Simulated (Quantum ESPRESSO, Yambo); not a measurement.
# A GW chain in Yambo: CdCl2 (1T monolayer), part 2 of 2

Aim: the G0W0 gap of CdCl2 (1T monolayer) on PBE, step by step.

Quantum ESPRESSO 7.5 and Yambo 5.3.0; PBE and many-body steps on it, plane waves. Known limits of the many-body steps: not at the basis limit; d shell near the gap, gap tends to lie low; no spin-orbit coupling.

So far. Step 3 (Bands along the symmetry lines): The gap is 3.904 eV, as in the run before at this level. Step 4 (Empty states on the mesh, 6×6×1 mesh, 535 bands): On this mesh the gap is 3.904 eV.

**5. Conversion and set-up**

This step: Yambo 5.3.0; conversion and set-up on PBE, plane waves, norm-conserving pseudopotentials.

The states are converted to the many-body program's format and the q mesh is built.

On the command line:

```bash
$ (cd o/x.save; p2y > p2y.log; mv SAVE ../..); yambo > setup.log
```

The program printed:

```text
 Yambo, version 5.3.0

 [02] CORE Variables Setup
 =========================

  [02.01] Unit cells
  ==================

  Cell kind             :  HCP
  Atoms in the cell     :  Cd  Cl
  number of Cd atoms    :  1
  number of Cl atoms    :  2

  List of atomic masses
  Mass of Cd    :  112.4100
  Mass of Cl    :  35.45000

  List of atomic coordinates    : [cc]
  Cd1       :   0.00000   0.00000  14.17295  order 1
  Cl1       : -0.36893E-09   4.2600       16.888      order 2
  Cl2       :   3.68928   2.13001  11.45819  order 3

  Alat factors          :   7.37856   6.39002  28.34589 [a.u.]
  Direct lattice volume :   1336.48    [a.u.]
  Direct lattice vectors:  A[ 1 ]  A[ 2 ]  A[ 3 ]
   A[ 1 ]:  1.000000 -0.000000  0.000000  [iru]
   7.378558 -0.000000  0.000000  [cc]
   A[ 2 ]: -0.500000  1.000000  0.000000  [iru]
  -3.689279  6.390019  0.000000  [cc]
   A[ 3 ]:  0.000000  0.000000  1.000000  [iru]
    0.00000   0.00000  28.34589  [cc]

  Recip. lattice volume :  0.185599 [a.u.]
  Recip. lattice vectors:  B[ 1 ]  B[ 2 ]  B[ 3 ]
   B[ 1 ]:  1.000000  0.500000  0.000000  [iku]
   0.851547  0.491641 -0.000000  [cc]
   B[ 2 ]:  0.000000  1.000000  0.000000  [iku]
   0.000000  0.983281 -0.000000  [cc]
   B[ 3 ]:  0.000000  0.000000  1.000000  [iku]
  -0.000000 -0.000000  0.221661  [cc]

  [02.02] Symmetries
  ==================

  Inversion symmetry    : yes
  Spatial inversion     : yes
  Inversion index       :   7
  K-space Time-reversal : no
  Magnetic symmetries   : no
  Group table correct   : yes
  Symmetries units      :  [cc]

   [S  1]:   1.0000       0.0000       0.0000     -0.14851E-16   1.0000       0.0000       0.0000       0.0000       1.0000
   [S  2]:   1.0000       0.0000       0.0000     -0.14851E-16  -1.0000       0.0000       0.0000       0.0000      -1.0000
   [S  3]: -0.500000  0.866025  0.000000 -0.866025 -0.500000  0.000000  0.000000  0.000000  1.000000
[...]
[S 11]:  0.500000  0.866025  0.000000  0.866025 -0.500000  0.000000  0.000000  0.000000  1.000000
   [S 12]:  0.500000 -0.866025  0.000000 -0.866025 -0.500000  0.000000  0.000000  0.000000  1.000000

  [02.03] Reciprocal space
  ========================

  nG shells         :   7195
  nG charge         :  164551
  nG WFs            :  24229
  nC WFs            :  20610
  G-vecs. in first 80 shells:  [ Number ]
     1    3    5    7    9   15   27   39   41
    53   65   67   79   81   93   99  111  123
   125  137  149  161  167  179  181  193  205
[...]
809   811   823   835   841   853   877   889
  ...
  Shell energy in first 80 shells:  [ mHa ]
[...]
4268.35      4350.79      4375.36      4390.37      4422.85      4449.06      4571.89      4587.72      4635.22
    4743.86      4815.10      4906.27      4956.23      4964.96      4987.89      5235.20      5298.52      5373.86
[...]
K/Q-points units:
  rlu = crystal or reduced units; cc = cartesian coordinates; iku = interal k-units

  K [1]          [rlu]:  0.000000  0.000000  0.000000
         WF components:  20595
  K [2]          [rlu]:  0.000000  0.166667  0.000000
         WF components:  20610
  K [3]          [rlu]:  0.000000  0.333333  0.000000
         WF components:  20584
  K [4]          [rlu]:  0.000000 -0.500000  0.000000
         WF components:  20568
  K [5]          [rlu]:  0.166667  0.166667  0.000000
         WF components:  20559
  K [6]          [rlu]:  0.166667  0.333333  0.000000
         WF components:  20539
  K [7]          [rlu]:  0.333333  0.333333  0.000000
         WF components:  20568

  [02.05] Energies & Occupations
  ==============================

  [X] === General ===
  [X] Electronic Temperature                        :  0.000000  0.000000 [eV K]
  [X] Bosonic    Temperature                        :  0.000000  0.000000 [eV K]
  [X] Finite Temperature mode                       : no
  [X] El. density                                   :  0.17168E+24 [cm-3]
  [X] Fermi Level                                   : -3.589773 [eV]

  [X] === Gaps and Widths ===
  [X] Conduction Band Min                           :  3.903520 [eV]
  [X] Valence Band Max                              :  0.000000 [eV]
  [X] Filled Bands                                  :  17
  [X] Empty Bands                                   :    18   535
  [X] Direct Gap                                    :  3.903520 [eV]
  [X] Direct Gap localized at k                     :  1
  [X] Indirect Gap                                  :  3.903520 [eV]
  [X] Indirect Gap between kpts                     :  1  1
  [X] Last valence band width                       :  0.215208 [eV]
  [X] 1st conduction band width                     :  1.400681 [eV]

  E @ K [1]:  [eV]
  -100.0658  -61.1461  -61.1372  -61.1372  -13.3705  -12.8557   -6.3315   -6.3315
[...]
occ @ K [1]
[...]
E @ K [2]:  [eV]
[...]
occ @ K [2]
[...]
E @ K [3]:  [eV]
[...]
occ @ K [3]
[...]
E @ K [4]:  [eV]
[...]
occ @ K [4]
[...]
E @ K [5]:  [eV]
[...]
occ @ K [5]
[...]
E @ K [6]:  [eV]
[...]
occ @ K [6]
[...]
E @ K [7]:  [eV]
[...]
occ @ K [7]
[...]
0.000000  0.000000  0.000000  0.000000  0.000000  0.000000  0.000000  0.000000
   0.000000  0.000000  0.000000  0.000000  0.000000  0.000000  0.000000  0.000000

 [03] Transferred momenta grid and indexing
 ==========================================

 IBZ Q-points                                      :   7
 BZ  Q-points                                      :   36

 K/Q-points units:
 rlu = crystal or reduced units; cc = cartesian coordinates; iku = interal k-units

 Q [1]          [rlu]:  0.000000  0.000000  0.000000
 Q [2]          [rlu]: -0.28580E-17  0.16667       0.0000
 Q [3]          [rlu]: -0.57161E-17  0.33333       0.0000
 Q [4]          [rlu]:  0.85741E-17 -0.50000       0.0000
 Q [5]          [rlu]:  0.166667  0.166667  0.000000
 Q [6]          [rlu]:  0.166667  0.333333  0.000000
 Q [7]          [rlu]:  0.333333  0.333333  0.000000

  [03.01] X indexes
  =================

   [03.01.01] Sigma indexes
   ========================

 [06] Game Over & Game summary
```

**6. Screening and self-energy, 6×6×1 mesh, 258 bands, screening to 176.9 eV**

G0W0 replaces the xc potential by the self-energy, built once from these orbitals. Only a window of levels is corrected, while the sums run over the empty bands that the input names.

This step: G0W0 on PBE, plane waves, norm-conserving pseudopotentials.

gw2.in reads:

```
HF_and_locXC
gw0
dyson
ppa
em1d
rim_cut
rim_w
RandQpts= 3000000
RandGvec= 100 RL
CUTGeo= "slab z"
RandGvecW= 9 RL
EXXRLvcs= 94 Ry
VXCRLvcs= 376 Ry
Chimod= "HARTREE"
% BndsRnXp
 1 | 258 |
%
NGsBlkXp= 13 Ry
% LongDrXp
 1 | 1 | 0 |
%
% GbndRnge
 1 | 258 |
%
DysSolver= "n"
ExtendOut
PPAPntXp= 27.21138 eV
% QPkrange
 1 | 1 | 16 | 19 |
%
```

On the command line:

```bash
$ OMP_NUM_THREADS=1 mpirun -n 4 yambo -F gw2.in -J gw2 -C gw2 > gw2.log
```

The program printed:

```text
 Yambo, version 5.3.0

 [02] CORE Variables Setup
 =========================

  [... cell, symmetries and grids as in the set-up ...]

  [02.05] Energies & Occupations
  ==============================

  [X] === General ===
  [X] Electronic Temperature                        :  0.000000  0.000000 [eV K]
  [X] Bosonic    Temperature                        :  0.000000  0.000000 [eV K]
  [X] Finite Temperature mode                       : no
  [X] El. density                                   :  0.17168E+24 [cm-3]
  [X] Fermi Level                                   : -3.589773 [eV]

  [X] === Gaps and Widths ===
  [X] Conduction Band Min                           :  3.903520 [eV]
  [X] Valence Band Max                              :  0.000000 [eV]
  [X] Filled Bands                                  :  17
  [X] Empty Bands                                   :    18   535
  [X] Direct Gap                                    :  3.903520 [eV]
  [X] Direct Gap localized at k                     :  1
  [X] Indirect Gap                                  :  3.903520 [eV]
  [X] Indirect Gap between kpts                     :  1  1
  [X] Last valence band width                       :  0.215208 [eV]
  [X] 1st conduction band width                     :  1.400681 [eV]

 [03] Transferred momenta grid and indexing
 ==========================================

 IBZ Q-points                                      :   7
 BZ  Q-points                                      :   36

 K/Q-points units:
 rlu = crystal or reduced units; cc = cartesian coordinates; iku = interal k-units

 Q [1]          [rlu]:  0.000000  0.000000  0.000000
 Q [2]          [rlu]: -0.28580E-17  0.16667       0.0000
 Q [3]          [rlu]: -0.57161E-17  0.33333       0.0000
 Q [4]          [rlu]:  0.85741E-17 -0.50000       0.0000
 Q [5]          [rlu]:  0.166667  0.166667  0.000000
 Q [6]          [rlu]:  0.166667  0.333333  0.000000
 Q [7]          [rlu]:  0.333333  0.333333  0.000000

 [04] Coloumb potential Random Integration (RIM)
 ===============================================

 Performing RIM of v_slab

  [04.01] RIM initialization
  ==========================

  * Diagonal components only detected *

  8 x (sBL volume)        :  0.041244 [a.u.]
  sBZ random points       :  3000000
  Points outside the sBZ  :  24000829
  RL volume               :  0.185599 [a.u.]
  Integrated volume       :  0.185593 [a.u.]

  [04.02] RIM integrals
  =====================

  Gamma point sphere radius             :  0.038480 [a.u.]
  Points outside the sphere             :  2398884
  [Int_sBZ(q=0) 1/q^2]*(Vol_sBZ)^(-1/3) =:  7.481119
                                 should be <:  7.795600

  Summary of Coulomb integrals for non-metallic bands |Q|[au] RIM/Bare

  Q [1] 0.100000E-4 0.959659 * Q [2] 0.163880 0.993965
  Q [5] 0.283849 1.023605 * Q [3] 0.327760 1.022740
  Q [6] 0.433586 1.017396 * Q [4] 0.491641 1.014567
  Q [7] 0.567698 1.011260
  Non-periodic chartesian directions : none
  Optical renormalization            :  28.34589 [au]
  Polarizability dimension           : length

 [05] Coloumb potential CutOffslab
 =================================

 Cut directionsZ
 Slab Cutoff:Z
 Symmetry test passed : yes

 [WARNING] [Xp] User bands 1-258 break level degeneracy

 [06] Dipoles
 ============

  [06.01] Setup: observables and procedures
  =========================================

  [WARNING] [x,Vnl] slows the Dipoles computation. To neglect it rename the ns.kb_pp file

 [07] Dynamic Dielectric Matrix (PPA)
 ====================================

 [WR./gw2//ndb.pp]---------------------------------------------------------------
  Brillouin Zone Q/K grids (IBZ/BZ)                :    7   36    7   36
  RL vectors                                       :  24237 [WF]
  Coulomb cutoff potential                         : slab z
  Electronic Temperature                           :  0.000000 [K]
  Bosonic    Temperature                           :  0.000000 [K]
  PPA    diel. fun.  energies                      : Perdew, Burke & Ernzerhof(X)+Perdew, Burke & Ernzerhof(C)
  wavefunctions                                    : Perdew, Burke & Ernzerhof(X)+Perdew, Burke & Ernzerhof(C)
  Global Gauge                                     : length
  X matrix size                                    :  1095
  X band range                                     :    1  258
  X e/h energy range                               : -1.000000 -1.000000 [eV]
  X Time ordering                                  : R
  X Hxc Kernel                                     : HARTREE
  X Drude frequency                                :  0.000000  0.000000
  X poles                                          :  100.0000 [o/o]
  RL vectors in the sum                            :  24237
  [r,Vnl] included                                 : yes
  Field direction                                  :  0.707107E-5  0.707107E-5   0.00000
  BZ energy Double Grid                            : no
  BZ energy DbGd points                            : 0
  BZ Q point size factor                           : -1.000000
  X Optical Averaged directions                    : none

 [08] Local Exchange-Correlation + Non-Local Fock
 ================================================

 [VXC] Plane waves :  164551
 [EXS] Plane waves :  20607

 QP @ state[ 1 ] K range:  1  1
 QP @ state[ 1 ] b range:  16  19

 [xc] Functional : Perdew, Burke & Ernzerhof(X)+Perdew, Burke & Ernzerhof(C)
 [xc] LIBXC used to calculate xc functional
  PP Number of Atomic Species                      :  2
  NLCC RL compoments                               :  164551
  PP Number of Atomic Species                      :  2
  NLCC RL compoments                               :  164551

 [xc] E_xc :  -21.15712 [Ha]
      E_xc :  -42.31423 [Ry]

  Local XC kind (lXC) : Perdew, Burke & Ernzerhof(X)+Perdew, Burke & Ernzerhof(C)
  Non-Local XC kind (nlXC) : Hartree-Fock

  Corrections @ K [1] :  [eV]
 <16|nlXC|16> = -20.33691  0.27132E-17 <16|lXC|16> = -16.08503 -0.37763E-15
 <17|nlXC|17> = -20.33690 -0.22233E-16 <17|lXC|17> = -16.08503 -0.40741E-34
 <18|nlXC|18> = -7.471632  0.19381E-17 <18|lXC|18> = -11.55470 -0.56645E-15
 <19|nlXC|19> = -4.500521 -0.62687E-18 <19|lXC|19> = -8.551717  0.23353E-28

 [09] Dyson equation: Newton solver
 ==================================

  [09.01] RIM-W interpolation
  ===========================

  [WARNING] RIM-W works only for 2D semiconductors with slab cutoff
  Found compatible q grid: 2D
  q_min[ 1 ]:  0.16667      0.40597E-12   0.0000     [rlu]
   0.166667  0.083333  0.000000 [iku]
  q_min[ 2 ]:  0.28580E-17  0.16667       0.0000     [rlu]
   0.28580E-17  0.16667       0.0000     [iku]
  G-vectors :   9
  G-vectors loaded:   61
  Number of interpolated frequencies:  2

  Evaluating coefficients q = 0
  Evaluating coefficients q = 0

  [09.02] RIM-W integrals
  =======================

  8 x (sBL volume)        :  0.041244 [a.u.]
  sBZ random points       :  3000000
  Points outside the sBZ  :  24000829
  RL volume               :  0.185599 [a.u.]
  Integrated volume       :  0.185593 [a.u.]

  [09.03] RIM integrals
  =====================

  Comparison between head Wc = W - v averages: < Wc > [au] RIM-W/RIM

   < -Wc [Q = 1] > 0.151572E-1 0.883732E-5 * < -Wc [Q = 2] > 0.003614 0.003487
   < -Wc [Q = 3] > 0.751013E-3 0.739785E-3 * < -Wc [Q = 4] > 0.270155E-3 0.267632E-3
   < -Wc [Q = 5] > 0.001065 0.001047 * < -Wc [Q = 6] > 0.376362E-3 0.372963E-3
   < -Wc [Q = 7] > 0.188100E-3 0.187231E-3

  Comparison between head Wc = W - v averages: < Wc > [au] RIM-W/RIM

   < -Wc [G = 1,G`=0] > 0.151572E-1 0.883732E-5 * < -Wc [G = 2,G`=0] >-0.001324 0.000000
   < -Wc [G = 3,G`=0] >-0.001324 0.000000 * < -Wc [G = 4,G`=0] > 0.207524E-4  0.00000
   < -Wc [G = 5,G`=0] > 0.207554E-4  0.00000 * < -Wc [G = 6,G`=0] > 0.777469E-4  0.00000
   < -Wc [G = 7,G`=0] > 0.777456E-4  0.00000 * < -Wc [G = 8,G`=0] >-0.192267E-4  0.00000
   < -Wc [G = 9,G`=0] >-0.192270E-4  0.00000

 [10] G0W0 (W PPA)
 =================

 [  GW  ] Bands range     :    1  258
 [GW/PPA] G damping       :  0.100000 [eV]

 QP @ state[ 1 ] K range:  1  1
 QP @ state[ 1 ] b range:  16  19

  Sc/G bands                                       :    1  258
  Sc/G damping                                     :  0.100000 ev
  Sc bands terminator                              : no
  Sx RL components                                 :  20607

  QP @ state[ 1 ] K range                          :  1  1
  QP @ state[ 1 ] b range                          :  16  19
  GF energies kind                                 : Perdew, Burke & Ernzerhof(X)+Perdew, Burke & Ernzerhof(C)
  GF WF`s kind                                     : Perdew, Burke & Ernzerhof(X)+Perdew, Burke & Ernzerhof(C)
  Xs energies kind                                 : Perdew, Burke & Ernzerhof(X)+Perdew, Burke & Ernzerhof(C)
  Xs WF`s kind                                     : Perdew, Burke & Ernzerhof(X)+Perdew, Burke & Ernzerhof(C)

 [14] Game Over & Game summary
```

Numbers from this step:

```yaml
g0w0_gap_on_the_points_computed: 6.699 eV
starting_gap_on_the_mesh: 3.904 eV
k_of_the_valence_top: 0, 0, 0
k_of_the_conduction_bottom: 0, 0, 0
least_direct_g0w0_gap_on_the_computed_points: 6.699 eV
z_at_the_valence_top: 0.8020
z_at_the_conduction_bottom: 0.8455
```

The gap on the mesh goes from 3.90 eV to 6.70 eV, a correction of +2.80 eV.

Limits: finite bands, cutoff and mesh; d shell near the gap, gap tends to lie low; no spin-orbit coupling. v1 is the top filled band, c1 the lowest empty one. The levels before and after the correction (eV, zero at the valence-band top of each column):

|  | conduction bottom | valence top |
| --- | --- | --- |
| Kohn-Sham | 3.90 | 0.00 |
| G0W0 | 6.70 | 0.00 |

|  | level | energy (eV) |
| --- | --- | --- |
| Kohn-Sham | Γ v2-v1 | 0.000 |
| Kohn-Sham | Γ c1 | 3.904 |
| Kohn-Sham | Γ c2 | 6.252 |
| G0W0 | Γ v2-v1 | 0.000 |
| G0W0 | Γ c1 | 6.699 |
| G0W0 | Γ c2 | 8.882 |

**7. Where the time went**

Times are wall times on the hardware named with each run, good to a factor of about two.

| step | time | memory (GiB) |
| --- | --- | --- |
| ground state | 25 s | 0.71 |
| bands along the symmetry lines | 17 s | 0.57 |
| empty states on the mesh | 6.2 min | 3.9 |

**8. What came out**

- PBE gap: 3.90 eV, direct
- G0W0 gap on the mesh: 6.70 eV
- GW settings: 6×6×1 mesh, 258 bands, screening to 176.9 eV, Godby-Needs plasmon pole
- known limits: not at the basis limit; d shell near the gap, gap tends to lie low; no spin-orbit coupling

G0W0 moves the gap on the mesh from 3.90 eV to 6.70 eV (+2.80 eV), with Z of 0.80 and 0.85 at the edges. Only 1 of the mesh's irreducible points was corrected, so a valley elsewhere could overtake. The dearest step here is «screening and self-energy». Bands and cutoff are finite, so the gap is not at the basis limit. The miss can reach some tenths of an eV and take either sign; the mesh is an error of its own. In the G0W0 run levels were corrected at 1 k point alone, so a gap called «on the mesh» is the least over those, and an edge elsewhere would be missed. A d shell, filled or nearly so, lies near the gap. One-shot GW converges very slowly in bands there, not always from below, and on a semilocal start the gap tends to come out low; starts rich in exact exchange can overshoot instead. The many-body steps are scalar-relativistic: spin-orbit coupling is not in them.

[Paths, hosts, dates, memory and timing lines, banners, echoed tables and standing remarks are left out of the program output.]

[Logs are printed without paths, hosts, clocks, repeated set-up lines and the standing remarks that a program may print on its own settings, such as how far it seeks lower states.]

[Runs of the session that timed out or met a known fault of the program may be left out.]

[Hosts, paths, dates, database ids (printed as entryN), source tags and the programs' standing remarks are cut or masked in the printed files.]
